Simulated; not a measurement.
# λ, α²F and ρ(T) of MnGe (P2_13), part 3 of 4

Wanted: the electron–phonon coupling λ, α²F(ω) and the phonon-limited resistivity of MnGe (P2_13), on meshes from cheap to dear.

DFT PBEsol, scalar-relativistic, plane waves, PAW; PAW set soft_1.

So far, resistivity at 300 K (μΩ cm): step 4 (resistivity: q 2×2×2, k 4×4×4, scattering 8×8×8) 70.3. Also log mean phonon energy ħω_log, spin up (meV): step 4 19.6. The relaxed cell has a = 4.678 Å (conventional setting).

## 5. Resistivity: q 2×2×2, k 6×6×6, scattering 8×8×8

The next rung changes the k mesh of the density and its response.

Input file input.yaml:

```yaml
crystal:
  lattice:
    - [4.6783474253, 0.0, 0.0]
    - [0.0, 4.6783474253, 0.0]
    - [0.0, 0.0, 4.6783474253]
  atoms:
    - { symbol: Mn, position: [0.6373458772, 0.1373458772, 0.3626541228], spin: 2.06 }
    - { symbol: Mn, position: [0.1373458772, 0.3626541228, 0.6373458772], spin: 2.06 }
    - { symbol: Mn, position: [0.3626541228, 0.6373458772, 0.1373458772], spin: 2.06 }
    - { symbol: Mn, position: [0.8626541228, 0.8626541228, 0.8626541228], spin: 2.06 }
    - { symbol: Ge, position: [0.3432427285, 0.8432427285, 0.6567572715] }
    - { symbol: Ge, position: [0.8432427285, 0.6567572715, 0.3432427285] }
    - { symbol: Ge, position: [0.6567572715, 0.3432427285, 0.8432427285] }
    - { symbol: Ge, position: [0.1567572715, 0.1567572715, 0.1567572715] }
kpoints:
  mp_grid: { grid: [6, 6, 6] }
hamiltonian:
  xc: pbesol
  pseudopotentials: { kind: paw, paw: { folder: soft_1 }, xc_functional: pbe }
scf:
  occupations: { method: gaussian, width: 0.15 }
output:
  eigenvalues: true
  populations: true
magnetization:
  spin_polarized: true
phonons:
  method: dfpt
  qmesh: [2, 2, 2]
  temperatures: { t_max: 1000, t_step: 50 }
  qpath:
    path:
      - [[0.0, 0.0, 0.0], [0.0, 0.5, 0.0], [0.5, 0.5, 0.0], [0.0, 0.0, 0.0], [0.5, 0.5, 0.5], [0.0, 0.5, 0.0]]
      - [[0.5, 0.5, 0.5], [0.5, 0.5, 0.0], [0.5, 0.0, 0.0]]
    npoints: 10
  electrical_resistivity:
    mesh: [8, 8, 8]
    temperatures: [20.0, 50.0, 80.0, 100.0, 150.0, 200.0, 273.0, 300.0, 400.0, 500.0, 600.0, 800.0]
```

The mesh is denser.

Command:

```sh
$ dft run input.yaml --threads 8 --pin off --max-ram 20480MiB --backend cpu --events-out ev --progress --plain --runs-dir out
```

Numbers of over 12 decimals in the logs are rounded to 6 here.

The program printed:

```text
[...]
Crystal: 8 atoms, lattice volume = 102.395 Å³
Basis set: ecut = 420 eV, 2007 PW (Γ), exchange–correlation on 64×64×64 points (8 copies of the dense FFT grid, shifted against one another)
Bands: 75, of which v1, the nominal top of the filled ones, is band 58 counted from 1 (57 counted from 0)
Symmetry: 12 space group operations
[...]
k-points: 24 of 216 (time reversal used)
[...]
Starting moments: Σ|m| = 8.24 μB on 4 of 8 sites
[...]
SCF 1 converged in 14 iterations: F = -32490.476593 eV  dr2 = 1.09e-8
[...]
SCF iter   8: F=-32490.476593 eV  HF=-32490.476593 eV  |F-HF|=3.64e-12  |Δ(HF+E_count)|=  3.64e-12  Δρ=7.07e-9 (↑7.07e-9 ↓3.51e-9)  dr2=1.29e-13  dr2_m=3.40e-15  M=7.271 μB ∫|m|=8.493 μB  ethr=1.00e-12  ⟨swp⟩=3.1  Hψ=11170  notcnv=0
SCF 2 converged in 8 iterations: F = -32490.476593 eV  dr2 = 1.29e-13
[...]
SCF iter   4: F=-32490.476593 eV  HF=-32490.476593 eV  |F-HF|=1.09e-11  |Δ(HF+E_count)|=  7.28e-12  Δρ=5.62e-8 (↑5.62e-8 ↓3.86e-8)  dr2=6.52e-12  dr2_m=2.37e-13  M=7.271 μB ∫|m|=8.493 μB  ethr=1.00e-12  ⟨swp⟩=3.0  Hψ=7775  notcnv=0
SCF 3 converged in 4 iterations: F = -32490.476593 eV  dr2 = 6.52e-12
[...]
SCF iter   8: F=-32490.476593 eV  HF=-32490.476593 eV  |F-HF|=7.28e-12  |Δ(HF+E_count)|=  3.64e-12  Δρ=7.91e-9 (↑7.91e-9 ↓4.60e-9)  dr2=1.73e-13  dr2_m=2.87e-15  M=7.271 μB ∫|m|=8.493 μB  ethr=1.00e-12  ⟨swp⟩=1.0  Hψ=7392  notcnv=0
SCF 4 converged in 8 iterations: F = -32490.476593 eV  dr2 = 1.73e-13
[...]
SCF converged after 8 iterations
Magnetization: 7.2713 μB (61.6356 up, 54.3644 down)
Absolute magnetization: 8.4762 μB (∫|ρ↑−ρ↓|, with the PAW one-centre terms)
[...]
Per-site moments (μB) at R_I (Å): [(1.876321, 0.983053), (1.876321, 0.983053), (1.876321, 0.983053), (1.876321, 0.983053), (-0.078983, 0.983053), (-0.078983, 0.983053), (-0.078983, 0.983053), (-0.078983, 0.983053)]
Free energy (F): -32490.476593 eV
[...]
Internal energy: -32490.414366 eV  (E = F + TS)
E sigma→0 (E₀):  -32490.445480 eV
Entropy (-TS):   -0.062227 eV (-7.778 meV/atom)
Fermi energy:    16.888052 eV
[...]
--- Band table (eV; the first three rows and the last of 48) ---
  k-point 0 ↑: bands = [... 54 lower, 14.9266, 16.1732, 16.1732, 16.1732, 16.1872, 16.1872, 16.9228, 16.9228, ... 13 higher]
  k-point 1 ↑: bands = [... 54 lower, 15.1002, 15.9415, 15.9745, 16.1375, 16.2055, 16.4274, 16.7410, 16.8640, ... 13 higher]
  k-point 2 ↑: bands = [... 54 lower, 15.1040, 15.5543, 15.8974, 16.0252, 16.2715, 16.4054, 16.6241, 16.7105, ... 13 higher]
  k-point 23 ↓: bands = [... 54 lower, 17.3610, 17.3610, 17.5890, 17.5890, 17.5890, 17.5890, 18.4333, 18.4333, ... 13 higher]
[...]
ASR residual: 1.122e-5 → 0.000e0 eV/Å²; symmetrization residual: 2.827e-7 eV/Å²
[...]
--- Phonons (arbitrary-q DFPT): 4 irreducible q on the 2×2×2 mesh ---
[...]
interpolated dispersion: 72 rows × 24 modes
[...]
--- Electrical resistivity: potentials and phonons of a 2×2×2 supercell ---
[...]
at the Fermi level of each mesh (of a tensor a third of its trace):
[...]
8×8×8     up              4.0128              1.4537    0.7297    0.7590          19.183
          8×8×8   down              1.9699              2.0965    0.3547    0.3547          21.000
          4×4×4     up              4.3800              1.1966    0.7397    0.7390          19.371
          4×4×4   down              2.0528              1.8198    0.3634    0.3755          21.175
  resistivity on the deck's mesh, µΩ·cm:
[...]
20.00     4.5000e-2              no     4.5000e-2     4.5000e-2     4.5000e-2       7.3313e-2         6.8526e-2
     50.00      2.1885e0              no      2.1885e0      2.1885e0      2.1885e0        2.9058e0          2.4128e0
     80.00      8.7083e0              no      8.7083e0      8.7083e0      8.7083e0        1.0110e1          9.1171e0
    100.00      1.4640e1              no      1.4640e1      1.4640e1      1.4640e1        1.6185e1          1.5097e1
    150.00      3.1212e1              no      3.1212e1      3.1212e1      3.1212e1        3.2689e1          3.1644e1
    200.00      4.7891e1              no      4.7891e1      4.7891e1      4.7891e1        4.9497e1          4.8254e1
    273.00      7.1531e1              no      7.1531e1      7.1531e1      7.1532e1        7.4016e1          7.1791e1
    300.00      8.0107e1              no      8.0107e1      8.0107e1      8.0107e1        8.3133e1          8.0339e1
    400.00      1.1123e2              no      1.1123e2      1.1123e2      1.1123e2        1.1722e2          1.1130e2
    500.00      1.4143e2              no      1.4143e2      1.4143e2      1.4143e2        1.5216e2          1.4125e2
    600.00      1.7059e2              no      1.7059e2      1.7059e2      1.7059e2        1.8798e2          1.7002e2
    800.00      2.2607e2              no      2.2607e2      2.2607e2      2.2607e2        2.6200e2          2.2421e2
[...]
vibrations of 8 cells: unjudged by the run; compare a larger repeat
[...]
--- Löwdin populations: 8 sites ---
  site symbol       q [e]    m [muB]
     0     Mn     14.4652     2.0263
     1     Mn     14.4652     2.0263
     2     Mn     14.4652     2.0263
     3     Mn     14.4652     2.0263
     4     Ge     14.3445    -0.1959
     5     Ge     14.3445    -0.1959
     6     Ge     14.3445    -0.1959
     7     Ge     14.3445    -0.1959
  spilling = 0.006561 (of n_electrons = 116.000000)
```

Wall time 16 min (8 threads of Arm Neoverse V2, shared host); peak memory 4.8 GiB.

Numbers from this step:

```
magnetization                                     : 7.271 μB
absolute magnetization                            : 8.476 μB
site moments                                      : 1.876, 1.876, 1.876, 1.876, -0.07898, -0.07898, -0.07898, -0.07898 μB
zero point energy                                 : 0.2980 eV/cell
highest frequency, solved or plainly interpolated : 312.1 cm⁻¹
Debye temperature (second moment)                 : 391 K
resistivity at 300 K                              : 80.11 μΩ cm
resistivity times mean free path                  : 17.48, 17.48, 17.48 × 10⁻¹⁶ Ω m² (xx, yy, zz)
coupling constant λ, spin up                      : 0.7297
coupling constant λ, spin down                    : 0.3547
log mean phonon energy ħω_log, spin up            : 19.18 meV
log mean phonon energy ħω_log, spin down          : 21 meV
density of states at the Fermi level, spin up     : 4.013 states/eV a spin and cell
density of states at the Fermi level, spin down   : 1.97 states/eV a spin and cell
transport coupling constant λ_tr, spin up         : 0.759, 0.759, 0.759 (xx, yy, zz)
transport coupling constant λ_tr, spin down       : 0.3547, 0.3547, 0.3547 (xx, yy, zz)
```

One curve a spin channel. Table of Eliashberg function α²F by phonon energy:

| phonon energy (meV) | α²F up | α²F tr up | α²F down | α²F tr down |
| --- | --- | --- | --- | --- |
| 2 | 2.1e-4 | 1.1e-4 | 1.0e-4 | 0 |
| 4 | 0.00476 | 0.00337 | 0.00130 | 5.5e-4 |
| 6 | 0.0119 | 0.0114 | 0.00489 | 0.00238 |
| 8 | 0.0322 | 0.0357 | 0.0129 | 0.00728 |
| 10 | 0.0623 | 0.0699 | 0.0244 | 0.0178 |
| 12 | 0.167 | 0.188 | 0.0562 | 0.0512 |
| 14 | 0.271 | 0.300 | 0.101 | 0.0900 |
| 16 | 0.216 | 0.223 | 0.0715 | 0.0752 |
| 18 | 0.348 | 0.348 | 0.150 | 0.139 |
| 20 | 0.154 | 0.157 | 0.110 | 0.103 |
| 22 | 0.0248 | 0.0243 | 0.0191 | 0.0155 |
| 24 | 0.0413 | 0.0409 | 0.0514 | 0.0527 |
| 26 | 0.00369 | 0.00310 | 0.00571 | 0.00300 |
| 28 | 1.14 | 1.21 | 0.472 | 0.471 |
| 30 | 0.539 | 0.545 | 0.275 | 0.308 |
| 32 | 0.0283 | 0.0358 | 0.0283 | 0.0241 |
| 34 | 0.0174 | 0.0193 | 0.0179 | 0.0146 |
| 36 | 0.214 | 0.224 | 0.202 | 0.265 |
| 38 | 0.276 | 0.304 | 0.310 | 0.296 |

Resistivity, by row:

| T (K) | ρ_xx (μΩ cm) | ρ_yy | ρ_zz | ρ by Ziman's lowest order, mean | ρ by relaxation times, mean | within 2 % of the coarser mesh |
| --- | --- | --- | --- | --- | --- | --- |
| 20 | 0.045 | 0.045 | 0.045 | 0.07331 | 0.06853 | no |
| 50 | 2.188 | 2.188 | 2.188 | 2.906 | 2.413 | no |
| 80 | 8.708 | 8.708 | 8.708 | 10.11 | 9.117 | no |
| 100 | 14.64 | 14.64 | 14.64 | 16.19 | 15.1 | no |
| 150 | 31.21 | 31.21 | 31.21 | 32.69 | 31.64 | no |
| 200 | 47.89 | 47.89 | 47.89 | 49.5 | 48.25 | no |
| 273 | 71.53 | 71.53 | 71.53 | 74.02 | 71.79 | no |
| 300 | 80.11 | 80.11 | 80.11 | 83.13 | 80.34 | no |
| 400 | 111.2 | 111.2 | 111.2 | 117.2 | 111.3 | no |
| 500 | 141.4 | 141.4 | 141.4 | 152.2 | 141.3 | no |
| 600 | 170.6 | 170.6 | 170.6 | 188 | 170 | no |
| 800 | 226.1 | 226.1 | 226.1 | 262 | 224.2 | no |

By its own test the run is not converged in the mesh. λ = 0.606 and 80.1 μΩ cm at 300 K, against 0.561 and 70.3 in the run with q 2×2×2, k 4×4×4, scattering 8×8×8 (+8.1 % and +13.9 %). The run's own test puts 24 % between its two finest meshes on the component of the resistivity at 300 K that moves most, more than that change; on the next coarser mesh the mean ρ changes by +13.3 % between the two runs, against +13.9 % on the finest.

(Part 3 of 4 ends here.)

[Logs are printed without paths, hosts, clocks, repeated set-up lines and the standing remarks that a program may print on its own settings, such as how far it seeks lower states.]

[Hosts, paths, dates, database ids (printed as entryN), source tags and the programs' standing remarks are cut or masked in the printed files.]
